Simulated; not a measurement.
## I(V) of Fe(100) / 5 layers MgO / Fe(100)

How does Fe(100) / 5 layers MgO / Fe(100) conduct as the bias rises, and where does the voltage fall?

Calculated with an electronic-structure code; plane-wave DFT, PBE+D3(BJ), PAW files, collinear spin; relaxation of a short slab with its lowest layers held; PAW set soft_1, in the first sound run; inputs show where later runs differ.

Most raw output is cut from this account.

## Step 1: Starting point

The cell holds 18 atoms: 8 Fe, 5 O and 5 Mg. Its edges and angles: a = 2.866 Å, b = 2.866 Å, c = 36.595 Å, α = 90.0°, β = 90.0°, γ = 90.0°. It derives from MgO and Fe. Vacuum lies along c.

## Step 2: Relaxing the junction's middle

The distances at the junction aren't known in advance. A short slab of four layers a side finds them cheaply; its lowest layers are held. D3(BJ) dispersion is added in case the barrier binds weakly; it also acts between the metal's atoms, where it tends to overbind.

input.yaml

```yaml
crystal:
  lattice:
    - [2.8665, 0.0, 0.0]
    - [0.0, 2.8665, 0.0]
    - [0.0, 0.0, 36.594616142]
  atoms:
    - { symbol: Fe, position: [0.5, 0.5, 0.1639585445], spin: 3.0 }
    - { symbol: Fe, position: [0.0, 0.0, 0.2031241418], spin: 3.0 }
    - { symbol: Fe, position: [0.5, 0.5, 0.2422897392], spin: 3.0 }
    - { symbol: Fe, position: [0.0, 0.0, 0.2814553365], spin: 3.0 }
    - { symbol: O, position: [0.0, 0.0, 0.3394209919] }
    - { symbol: Mg, position: [0.5, 0.5, 0.3394209919] }
    - { symbol: O, position: [0.5, 0.5, 0.3992156779] }
    - { symbol: Mg, position: [0.0, 0.0, 0.3992156779] }
    - { symbol: O, position: [0.0, 0.0, 0.4590103639] }
    - { symbol: Mg, position: [0.5, 0.5, 0.4590103639] }
    - { symbol: O, position: [0.5, 0.5, 0.5188050498] }
    - { symbol: Mg, position: [0.0, 0.0, 0.5188050498] }
    - { symbol: O, position: [0.0, 0.0, 0.5785997358] }
    - { symbol: Mg, position: [0.5, 0.5, 0.5785997358] }
    - { symbol: Fe, position: [0.0, 0.0, 0.6365653912], spin: 3.0 }
    - { symbol: Fe, position: [0.5, 0.5, 0.6757309886], spin: 3.0 }
    - { symbol: Fe, position: [0.0, 0.0, 0.7148965859], spin: 3.0 }
    - { symbol: Fe, position: [0.5, 0.5, 0.7540621832], spin: 3.0 }
magnetization:
  spin_polarized: true
kpoints:
  mp_grid: { grid: [9, 9, 1] }
hamiltonian:
  xc: pbe
  dispersion: d3bj
  pseudopotentials: { kind: paw, paw: { folder: soft_1 } }
scf:
  occupations: { method: fermi_dirac, width: 0.1 }
relax:
  f_tol: 0.03
  max_steps: 80
  constraints: [{ sites: [0, 1] }]
output:
  write_potential: true
  write_density: true
  volumetric_format: npy
```

Started as:

```sh
$ dft run input.yaml --threads 4 --pin off --max-ram 15360MiB --backend cpu --events-out ev --progress --plain --runs-dir out
```

Elapsed: 15 min, on 4 threads of Arm Neoverse V1, shared host; peak memory 1.7 GiB.

Step by step:

```csv
step,energy less that of the first step (eV),largest force component (eV/Å)
1,0.0000,4.5673
2,-0.0583,1.2887
3,-0.1590,1.1246
4,-0.3054,2.2361
5,-0.2576,0.9079
6,-0.2979,0.7228
7,-0.3116,0.6073
8,-0.3217,0.5462
9,-0.3338,0.2799
10,-0.3367,0.2300
11,-0.3137,0.7984
12,-0.3402,0.5325
13,-0.3365,1.5535
14,-0.3427,0.3731
15,-0.3430,0.4959
16,-0.3437,0.1204
17,-0.3438,0.0285
18,-0.3438,0.0286
```

Relaxation steps 5, 6, 11, 13 were tried and not accepted.

The atoms that moved most (Å):

```csv
atom,dx,dy,dz,length
Fe16,0.000,0.000,-0.397,0.397
Fe17,0.000,0.000,-0.362,0.362
Fe18,0.000,0.000,-0.348,0.348
Fe15,0.000,0.000,-0.265,0.265
O13,0.000,0.000,-0.261,0.261
Mg12,0.000,0.000,-0.209,0.209
O11,0.000,0.000,-0.199,0.199
Mg14,0.000,0.000,-0.189,0.189
```

This step gave:

| Quantity | Value |
| --- | --- |
| free energy | -48314.7704 eV |
| energy at zero smearing | -48314.5846 eV |
| Fermi energy | 7.744 eV |
| magnetization | 21.13 μB |
| absolute magnetization | 22.15 μB |

The largest force component on a free atom ends at 0.029 eV/Å, under the tolerance of 0.03, after 18 steps.

## Step 3: The bias sweep

Bulk layers are now laid under and over the relaxed middle, so that the leads repeat exactly. The density is solved on a 7×7 mesh with one point along the slab's normal, since vacuum closes the cell; the transmission takes a finer 18×18 mesh, because tunnelling weighs small parts of the zone. The current is taken at 300 K, and the energy step of 0.036 eV resolves that Fermi function; the density is filled with the wider smearing of 0.1 eV, which the coarser mesh needs. The outer part of each lead acts as a reservoir.

This step: plane-wave DFT, PBE, PAW files, collinear spin; density and current solved under bias between two reservoirs (Landauer), middle relaxed in a short slab, bulk layers laid on; PAW set soft_1.

System of this step: Fe(100) / 5 layers MgO / Fe(100). The cell holds 41 atoms: 31 Fe, 5 O and 5 Mg. Its edges and angles: a = 2.866 Å, b = 2.866 Å, c = 68.162 Å, α = 90.0°, β = 90.0°, γ = 90.0°. It derives from MgO and Fe. Regions: left lead, 16 atoms (16 Fe); barrier, 10 atoms (5 O and 5 Mg); right lead, 15 atoms (15 Fe). Vacuum lies along c.

input.yaml

```yaml
crystal:
  lattice:
    - [2.8665, 0.0, 0.0]
    - [0.0, 2.8665, 0.0]
    - [0.0, 0.0, 68.1622706717]
  atoms:
    - { symbol: Fe, position: [0.5, 0.5, 0.1026961093], spin: 3.0 }
    - { symbol: Fe, position: [0.0, 0.0, 0.1237231377], spin: 3.0 }
    - { symbol: Fe, position: [0.5, 0.5, 0.1447501661], spin: 3.0 }
    - { symbol: Fe, position: [0.0, 0.0, 0.1657771945], spin: 3.0 }
    - { symbol: Fe, position: [0.5, 0.5, 0.1868042228], spin: 3.0 }
    - { symbol: Fe, position: [0.0, 0.0, 0.2078312512], spin: 3.0 }
    - { symbol: Fe, position: [0.5, 0.5, 0.2288582796], spin: 3.0 }
    - { symbol: Fe, position: [0.0, 0.0, 0.249885308], spin: 3.0 }
[... 29 atom lines left out ...]
    - { symbol: Fe, position: [0.5, 0.5, 0.8342228055], spin: 3.0 }
    - { symbol: Fe, position: [0.0, 0.0, 0.8552498339], spin: 3.0 }
    - { symbol: Fe, position: [0.5, 0.5, 0.8762768623], spin: 3.0 }
    - { symbol: Fe, position: [0.0, 0.0, 0.8973038907], spin: 3.0 }
magnetization:
  spin_polarized: true
kpoints:
  mp_grid: { grid: [7, 7, 1] }
hamiltonian:
  xc: pbe
  pseudopotentials: { kind: paw, paw: { folder: soft_1 } }
scf:
  occupations: { method: fermi_dirac, width: 0.1 }
  max_iter: 80
output:
  current_voltage:
    leads: [[5, 7], [34, 36]]
    bias: [0.25, 0.5, 1.0]
    kmesh: [18, 18]
    de: 0.036
    electrode_ends: [15, 26]
  write_potential: true
  write_density: true
  volumetric_format: npy
  elf: true
```

Wall time 1.7 h (4 threads); peak memory 8.1 GiB; 6.1 h of CPU time.

Numbers from this step:

```
free energy                               : -151360.6943 eV
energy at zero smearing                   : -151360.1384 eV
Fermi energy                              : 12.73 eV
magnetization                             : 73.01 μB
absolute magnetization                    : 76.74 μB
conductance at 0 V                        : 2.46e11 S/m²
conductance at 0 V per cell               : 2.61e-4 G₀
current at 0.25 V                         : 4.81e-9 A
voltage drop at 0.25 V                    : 0.2499 V
current at 0.5 V                          : 9.14e-9 A
voltage drop at 0.5 V                     : 0.4998 V
current at 1 V                            : 1.50e-8 A
voltage drop at 1 V                       : 0.9994 V
cell area                                 : 8.217 Å²
I/V at the lowest positive bias, per cell : 2.48e-4 G₀
```

Cell area 8.217 Å². The current through one cell by bias:

```csv
bias (V),I (nA),current ampere up (nA),current_ampere down (nA)
0.000,0,0,0
0.250,4.81,4.79,0.0111
0.500,9.14,9.11,0.0250
1.000,15.0,15.0,0.0300
```

Curves for up to five of the biases; the window between the two Fermi levels is ±V/2. Transmission per spin, zone mean, spin up against energy, zero at the mean Fermi level; read off at these points:

```csv
energy (eV),0 V,0.25 V,0.5 V,1 V
-0.792,-,-,-,4.6e-6
-0.720,-,-,-,8.2e-6
-0.648,-,-,-,1.1e-5
-0.612,-,-,-,1.3e-4
-0.540,-,-,1.1e-4,1.2e-4
-0.468,-,-,1.4e-4,9.6e-5
-0.396,-,2.2e-4,1.8e-4,1.1e-4
-0.360,-,2.4e-4,2.0e-4,1.4e-4
-0.288,3.2e-4,3.0e-4,2.5e-4,1.5e-4
-0.216,3.7e-4,3.5e-4,3.1e-4,1.9e-4
-0.144,4.1e-4,4.1e-4,3.8e-4,2.4e-4
-0.108,4.3e-4,4.4e-4,4.6e-4,2.7e-4
-0.036,4.7e-4,4.9e-4,4.6e-4,3.3e-4
0.000,4.9e-4,4.5e-4,4.3e-4,3.7e-4
0.036,5.0e-4,5.3e-4,5.1e-4,4.0e-4
0.072,5.1e-4,4.8e-4,5.4e-4,4.4e-4
0.108,4.7e-4,5.6e-4,5.6e-4,4.7e-4
0.144,3.7e-4,5.6e-4,5.9e-4,5.1e-4
0.180,8.4e-4,5.7e-4,6.0e-4,5.4e-4
0.216,7.0e-4,5.6e-4,6.2e-4,5.7e-4
0.288,7.2e-4,6.7e-4,6.4e-4,6.3e-4
0.360,-,7.5e-4,5.6e-4,6.7e-4
0.396,-,8.2e-4,4.4e-4,6.9e-4
0.468,-,-,8.7e-4,7.2e-4
0.540,-,-,8.8e-4,7.4e-4
0.612,-,-,-,6.2e-4
0.648,-,-,-,4.9e-4
0.720,-,-,-,9.5e-4
0.792,-,-,-,9.7e-4
```

Curves for up to five of the biases; the window between the two Fermi levels is ±V/2. Transmission per spin, zone mean, spin down against energy, zero at the mean Fermi level; read off at these points:

```csv
energy (eV),0 V,0.25 V,0.5 V,1 V
-0.792,-,-,-,2.0e-6
-0.720,-,-,-,1.1e-6
-0.648,-,-,-,1.1e-6
-0.540,-,-,3.4e-6,2.5e-6
-0.468,-,-,4.2e-6,3.9e-6
-0.396,-,3.1e-6,3.2e-6,6.0e-7
-0.324,-,2.7e-6,3.1e-6,7.6e-7
-0.252,2.4e-6,2.4e-6,9.3e-6,1.5e-6
-0.144,2.1e-6,2.7e-6,9.6e-7,2.9e-7
-0.072,2.0e-6,1.3e-6,5.2e-7,2.0e-7
0.000,3.8e-5,6.2e-7,1.5e-6,2.3e-7
0.036,7.7e-5,4.3e-7,3.6e-7,1.8e-7
0.072,9.9e-7,4.6e-7,3.2e-7,2.7e-7
0.144,2.4e-7,3.3e-7,1.6e-7,4.5e-7
0.252,2.5e-7,1.3e-7,1.8e-7,3.8e-7
0.324,-,7.7e-8,8.2e-8,3.9e-7
0.396,-,9.8e-8,5.4e-8,4.5e-7
0.468,-,-,9.6e-8,5.8e-7
0.540,-,-,1.4e-7,7.8e-7
0.648,-,-,-,1.6e-7
0.720,-,-,-,2.6e-7
0.792,-,-,-,3.9e-7
```

Open channels of the leads at 0 V, zone mean against energy, zero at the Fermi level:

```csv
energy (eV),channels left up,channels_left down,channels right up,channels_right down
-0.288,2.19,1.19,2.19,1.23
-0.252,2.20,1.13,2.20,1.14
-0.216,2.17,1.10,2.17,1.10
-0.180,2.20,1.04,2.20,1.06
-0.144,2.18,1.03,2.18,1.03
-0.108,2.10,0.994,2.10,0.981
-0.072,2.07,0.969,2.04,0.969
-0.036,2.07,0.870,2.04,0.870
0.000,1.93,0.883,1.93,0.870
0.036,1.91,0.870,1.91,0.870
0.072,1.76,0.815,1.76,0.815
0.108,1.54,0.796,1.54,0.821
0.144,1.44,0.821,1.44,0.821
0.180,1.23,0.883,1.23,0.883
0.216,1.21,0.907,1.21,0.907
0.252,1.13,0.858,1.16,0.858
0.288,1.10,0.895,1.10,0.895
```

Hartree potential energy less that at 0 V, planar mean against z:

```csv
z (Å),0.25 V (eV),0.5 V (eV),1 V (eV)
0.0,-0.0028,-0.0056,-0.0101
2.5,0.0569,0.114,0.228
5.0,0.112,0.225,0.450
7.5,0.122,0.245,0.489
10.0,0.122,0.245,0.489
12.5,0.122,0.245,0.489
15.0,0.122,0.244,0.489
17.5,0.122,0.244,0.487
20.0,0.122,0.245,0.489
22.5,0.122,0.245,0.489
25.0,0.122,0.245,0.489
27.5,0.123,0.246,0.491
30.0,0.105,0.210,0.419
32.5,0.0520,0.104,0.207
35.0,-0.00572,-0.0115,-0.0235
37.5,-0.0638,-0.128,-0.256
40.0,-0.116,-0.232,-0.465
42.5,-0.128,-0.256,-0.512
45.0,-0.128,-0.255,-0.511
47.5,-0.128,-0.255,-0.511
50.0,-0.128,-0.255,-0.511
52.5,-0.128,-0.255,-0.511
55.0,-0.128,-0.255,-0.511
57.5,-0.128,-0.255,-0.511
60.0,-0.128,-0.256,-0.511
62.5,-0.127,-0.253,-0.506
65.0,-0.0783,-0.157,-0.311
67.5,-0.0186,-0.0373,-0.0734
```

Spin density in the ca plane at fractional y = 0.000, with atoms of Fe and O and Mg within 0.2 Å of it.

Values in e/Å³, 5 rows by 16 columns, each cell a mean:
```
1.7 0.1 0.3 1.7 0.0 0.7 1.5 0.0 0.0 0.0 0.0 0.0 0.0 0.0 0.0 0.0
0.1 0.0 0.0 0.1 0.0 0.0 0.1 0.0 0.0 0.0 0.0 0.0 0.0 0.0 0.0 0.0
0.0 0.0 0.0 0.0 0.0 0.0 0.0 0.0 0.0 0.0 0.0 0.0 0.0 0.0 0.0 0.0
0.3 0.0 0.0 0.3 0.0 0.1 0.3 0.0 0.0 0.0 0.0 0.0 0.0 0.0 0.0 0.0
2.7 0.2 0.4 2.7 0.1 1.2 2.3 0.0 0.0 0.0 0.0 0.0 0.0 0.0 0.0 0.0
```
Columns run along c (16.0 Å, from fractional 0.33 to 0.56 of the cell), rows up along a (2.9 Å). Atoms in or near the plane, at fractional coordinates: Fe at (0.33, 0.00), Fe at (0.38, 0.00), Fe at (0.42, 0.00), O at (0.45, 0.00), Mg at (0.48, 0.00), O at (0.51, 0.00), Mg at (0.54, 0.00).

Electrostatic potential energy in the ca plane at fractional y = 0.000, with atoms of Fe and O and Mg within 0.2 Å of it. With pseudopotentials it is smooth inside the atoms' cores, unlike the true potential.

Ten even steps from '0' (-54 eV) to '9' (14 eV), each cell a mean:
```
11269984112799731148953479710169843489600179
44589997446999964479987799864689987899864689
88999999889999998899999999998999999999998999
99999999999999999999999999999999999999999999
99999999999999999999999999999999999999999999
76799998667999986689998999987899998999977899
22379995224899842258964589831379964699731389
10269983112699721137842379600059842489500069
```
Columns run along c (16.0 Å, from fractional 0.33 to 0.56 of the cell; values clipped at the 3rd and 97th percentile), rows up along a (2.9 Å). Atoms in or near the plane, at fractional coordinates: Fe at (0.33, 0.00), Fe at (0.38, 0.00), Fe at (0.42, 0.00), O at (0.45, 0.00), Mg at (0.48, 0.00), O at (0.51, 0.00), Mg at (0.54, 0.00).

ELF in the ca plane at fractional y = 0.000, with atoms of Fe and O and Mg within 0.2 Å of it. It is the smooth field of the valence electrons, not physical close to the nuclei.

Ten even steps from '0' (0.04) to '9' (0.87), each cell a mean:
```
78522313784123148731686884032313886883132304
33213422332133223311489972012102699862012102
11233432111334321111245530000000256530000000
32343344323333443321001100000000011100000000
22233333222333432221123210000000123210000000
22123431221234222211378851000001578751000001
56312312563133235521588983023202898983023203
89622313895122159941683684031213974783121214
```
Columns run along c (16.0 Å, from fractional 0.33 to 0.56 of the cell), rows up along a (2.9 Å). Atoms in or near the plane, at fractional coordinates: Fe at (0.33, 0.00), Fe at (0.38, 0.00), Fe at (0.42, 0.00), O at (0.45, 0.00), Mg at (0.48, 0.00), O at (0.51, 0.00), Mg at (0.54, 0.00).

The biased cycles converged, and the potential of a lead differs from one period to the next by at most 46 meV, within some hundredths of an eV as wanted.

By hand: at 1 V the transmission averages 1.9e-4 per spin between −V/2 and V/2, so I ≈ G0 T V = 7.748×10⁻⁵ S × 1.9e-4 × 1 V = 1.5e-8 A, against 1.5e-8 A from the program's sum.

## Step 4: Differences of the sweep

This step: plane-wave DFT, PBE, PAW files, collinear spin; density and current solved under bias between two reservoirs (Landauer), differences of the sweep; PAW set soft_1.

dI/dV by differences against bias:

```csv
bias (V),dI/dV by differences (G0 a cell)
0.125,2.5e-4
0.375,2.2e-4
0.750,1.5e-4
```

## Step 5: The sweep with antiparallel moments

The upper electrode's moments are turned round and all else is kept, so that majority electrons of one side must enter minority states of the other.

This step: plane-wave DFT, PBE, PAW files, collinear spin; density and current solved under bias between two reservoirs (Landauer), middle relaxed in a short slab, bulk layers laid on; PAW set soft_1.

input.yaml, as its differences from that of step 3:

```diff
@@ -32,17 +32,17 @@
     - { symbol: Mg, position: [0.5, 0.5, 0.5748557282] }
-    - { symbol: Fe, position: [0.0, 0.0, 0.6048701594], spin: 3.0 }
-    - { symbol: Fe, position: [0.5, 0.5, 0.6239525217], spin: 3.0 }
-    - { symbol: Fe, position: [0.0, 0.0, 0.6449795501], spin: 3.0 }
-    - { symbol: Fe, position: [0.5, 0.5, 0.6660065785], spin: 3.0 }
-    - { symbol: Fe, position: [0.0, 0.0, 0.6870336069], spin: 3.0 }
-    - { symbol: Fe, position: [0.5, 0.5, 0.7080606352], spin: 3.0 }
-    - { symbol: Fe, position: [0.0, 0.0, 0.7290876636], spin: 3.0 }
[... 19 atom lines left out ...]
+    - { symbol: Fe, position: [0.5, 0.5, 0.8342228055], spin: -3.0 }
+    - { symbol: Fe, position: [0.0, 0.0, 0.8552498339], spin: -3.0 }
+    - { symbol: Fe, position: [0.5, 0.5, 0.8762768623], spin: -3.0 }
+    - { symbol: Fe, position: [0.0, 0.0, 0.8973038907], spin: -3.0 }
 magnetization:
@@ -67,2 +67 @@
   volumetric_format: npy
-  elf: true
```

Run time: 31 min. Hardware: 4 threads; peak memory 7.2 GiB.

The run was cut off at the time limit after its SCF loop had closed; no result of it is taken.

## Step 6: Outcome

```
conductance at 0 V        : 2.5e11 S/m²
current density at 0.25 V : 5.85e10 A/m²
current density at 0.5 V  : 1.11e11 A/m²
current density at 1 V    : 1.83e11 A/m²
voltage drop at 1 V       : 0.999 V
```

What this shows: The junction passes 1.8e11 A/m² at 1 V and has a conductance of 2.5e11 S/m² at 0 V. With 2.6e-4 G0 per surface cell the junction is in the tunnelling regime. 99.9 % of the bias falls between the cuts in the two leads at 1 V, the rest at the reservoirs. I/V changes by a factor of 0.78 from 0.25 to 1 V: the curve is sublinear. On every other k-point the current differs by up to 4.1 % (at 0.5 V), a sign, though no proof, that the mesh serves. A semilocal functional makes the barrier's gap too small, which is expected to leave the current too high. One magnetic start was tried, and the two spins conduct in parallel without mixing. The MgO is strained by -3.8 % in plane.

[Logs are printed without paths, hosts, clocks, repeated set-up lines and the standing remarks that a program may print on its own settings, such as how far it seeks lower states.]

[Hosts, paths, dates, database ids (printed as entryN), source tags and the programs' standing remarks are cut or masked in the printed files.]
